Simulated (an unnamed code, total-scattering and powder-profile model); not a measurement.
# Mn₄P: G(r) from the structure

Space group R-3m (no. 166), a = 2.5572 Å, c = 28.7151 Å.

```csv
site,atom,x,y,z
6c,Mn,2/3,1/3,0.7305
6c,Mn,0,0,0.7982
3a,P,0,0,0
```

A made-up structure: cell and coordinates come from a PBE relaxation of a made-up starting structure.

G(r) = 4πr[ρ(r) − ρ₀] is calculated in real space: each pair gives a Gaussian of variance (Ui + Uj)(1 − δ₂/r² + Qbroad²r²) and weight bi bj/⟨b⟩², damped by exp(−(Qdamp r)²/2) and cut at Qmax. Settings: X-ray weights (bi = Z), Uiso Mn 0.008, P 0.008 Å², Qmax 30 Å⁻¹, Qdamp 0.04 Å⁻¹, Qbroad 0.02 Å⁻¹, δ₂ 2 Å², r up to 20.0 Å.

Predict G(r) up to 20 Å.

| maximum (Å) | G (Å⁻²) | heaviest pairs near it |
| --- | --- | --- |
| 2.50 | 11.9 | Mn–Mn 2.443 to 2.557 Å, 10.5 per Mn on average; Mn–P 2.353 Å, 1.5 per Mn on average |
| 3.52 | 1.4 | Mn–Mn 3.537 to 3.575 Å, 4.5 per Mn on average; Mn–P 3.475 Å, 1.5 per Mn on average |

Weights bi bj/⟨b⟩² an atom pair: Mn–Mn 1.18, Mn–P 0.71, P–P 0.43.

Further pairs under 3.3 Å, not among the heaviest above: P–P 2.557 Å, 6 per P.

Maxima of clear prominence from the shortest distance on, r in Å (G in Å⁻²): 2.50 (11.9), 3.52 (1.4), 4.37 (8.8), 5.08 (-0.8), 5.61 (4.2), 6.71 (6.2), 7.62 (3.9), 8.81 (3.0), 9.17 (3.4), 9.79 (0.5), 10.48 (2.0), 10.93 (6.2), 11.72 (2.1), 12.58 (2.4), 13.14 (3.4), 14.21 (1.7), 14.67 (4.9), 15.41 (2.2), 16.00 (2.8), 16.49 (0.4), 17.05 (2.9), 17.77 (2.4), 18.48 (1.5), 19.45 (6.4).

r in Å, G in Å⁻²: 0.90 -1.0, 1.00 -1.2, 1.10 -1.3, 1.20 -1.4, 1.30 -1.5, 1.40 -1.6, 1.50 -1.7, 1.60 -1.9, 1.70 -2.0, 1.80 -2.1, 1.90 -2.2, 2.00 -2.3, 2.10 -2.3, 2.20 -1.3, 2.30 2.4, 2.40 8.2, 2.50 11.9, 2.60 8.3, 2.70 1.1, 2.80 -2.5, 2.90 -3.3, 3.00 -3.5, 3.10 -3.6, 3.20 -3.5, 3.30 -2.8, 3.40 -0.7, 3.50 1.3, 3.60 0.5, 3.70 -2.1, 3.80 -3.2, 3.90 -2.7, 4.00 -1.7, 4.10 -0.5, 4.20 2.8, 4.30 7.5, 4.40 8.4, 4.50 3.6, 4.60 -1.3, 4.70 -2.7, 4.80 -2.5, 4.90 -1.9, 5.00 -1.2, 5.10 -0.9, 5.20 -1.6, 5.30 -1.7, 5.40 -0.2, 5.50 2.4, 5.60 4.2, 5.70 2.5, 5.80 -1.7, 5.90 -4.6, 6.00 -4.4, 6.10 -1.9, 6.20 0.1, 6.30 0.2, 6.40 -0.1, 6.50 1.0, 6.60 3.9, 6.70 6.2, 6.80 4.1, 6.90 -0.6, 7.00 -2.9, 7.10 -2.7, 7.20 -2.5, 7.30 -2.2, 7.40 -0.7, 7.50 1.8, 7.60 3.8, 7.70 2.9, 7.80 -0.3, 7.90 -2.5, 8.00 -2.5, 8.10 -2.3, 8.20 -2.8, 8.30 -2.4, 8.40 -0.9, 8.50 0.3, 8.60 1.0, 8.70 2.2, 8.80 3.0, 8.90 2.5, 9.00 1.8, 9.10 2.7, 9.20 3.3, 9.30 0.7, 9.40 -2.7, 9.50 -3.5, 9.60 -1.8, 9.70 0.0, 9.80 0.5, 9.90 -0.2, 10.00 -2.2, 10.10 -4.2, 10.20 -4.2, 10.30 -1.7, 10.40 1.2, 10.50 2.0, 10.60 0.5, 10.70 0.3, 10.80 3.2, 10.90 6.0, 11.00 5.5, 11.10 3.1, 11.20 0.6, 11.30 -2.2, 11.40 -4.3, 11.50 -3.8, 11.60 -0.7, 11.70 2.0, 11.80 0.6

Partial contributions at the maxima (each with its share of the baseline):

| r (Å) | Mn-Mn | Mn-P | P-P |
| --- | --- | --- | --- |
| 2.50 | 11.0 | 0.3 | 0.6 |
| 3.50 | 0.6 | 0.7 | -0.1 |
| 4.35 | 7.1 | 1.4 | 0.2 |
| 5.10 | 0.1 | -1.2 | 0.2 |
| 5.60 | 3.0 | 1.3 | -0.1 |
| 6.70 | 5.4 | 0.5 | 0.3 |
| 7.60 | 3.3 | 0.5 | 0.0 |
| 8.80 | 2.0 | 1.0 | 0.0 |
| 9.15 | 3.0 | 0.2 | 0.1 |
| 9.80 | 0.2 | 0.4 | 0.0 |
| 10.50 | 1.5 | 0.5 | 0.0 |
| 10.95 | 4.5 | 1.6 | 0.2 |

Measured cost: 6.6 min on 4 threads of Arm Neoverse V1, shared host (unnamed code, cell relaxation, PBE, spin-polarised, Mn4P, 5 atoms, k-mesh 11×11×11, cutoff 420 eV).

[Logs are printed without paths, hosts, clocks, repeated set-up lines and the standing remarks that a program may print on its own settings, such as how far it seeks lower states.]

[A formula made up here can match a known compound.]
